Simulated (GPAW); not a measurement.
Records of electronic-structure calculations.

## 1T-SbSeBr monolayer in an electric field

The cell holds 3 atoms: 1 Br, 1 Sb and 1 Se. Its edges and angles: a = 4.074 Å, b = 4.074 Å, c = 19.418 Å, α = 90.0°, β = 90.0°, γ = 120.0°. Vacuum lies along c.

* method: GPAW, PAW setups; slab in vacuum (and 2 further levels or steps)
* program: GPAW 26.7.0
* settings of one run: mode pw, cutoff 400 eV, PBE, k mesh (9, 9), fermi-dirac smearing, smearing width 0.05 eV, nbands 160, dipole on, probe 5.8 Å, vac 8 Å
* cost: 10 runs, 10 min in all on 1 thread of Intel Xeon Platinum 8375C at 2.90GHz (Ice Lake), shared host (the runs of this entry)
* notes: The levels nearest the Fermi level on the mesh lie 1.19 eV apart, so the slab is gapped there: the smearing puts the Fermi level inside the gap, and from either face the ionisation energy is the work function plus 0.64 eV. Both are Kohn-Sham levels on the mesh, and semilocal gaps are too small, so the affinity tends to come out too large and the ionisation energy too small. The relaxation of atoms and cell ran in a fully periodic cell without the dipole layer, so the atoms of this polar layer felt a small spurious field. The layer’s cell and atoms come from the relaxation; spin-orbit coupling and temperature are left out.
* work function, upper and lower face (Fermi level placed in the gap by the smearing): 5.107 and 5.594 eV
* ionisation energy from the upper face (highest filled level on the mesh): 5.75 eV
* electron affinity from the upper face (lowest empty Kohn-Sham level on the mesh): 4.56 eV
* dipole along the normal: 0.0388 e Å
* induced dipole per field: 0.420 e Å per V/Å
* out-of-plane polarisability per area, α/(ε0 A): 5.28 Å

The field induces 0.420 e Å per V/Å, a polarisable thickness α/(ε0 A) of 5.28 Å beside 3.42 Å between the outermost nuclei. A perfect conductor would give the distance between its two image planes; a dielectric of thickness t gives t(1 - 1/ε). The two faces differ by 0.49 eV, the step that the slab's dipole makes (e p/(ε0 A) gives 0.49 eV), so the dipole layer is needed.

[Hosts, paths, dates, database ids (printed as entryN), source tags and the programs' standing remarks are cut or masked in the printed files.]
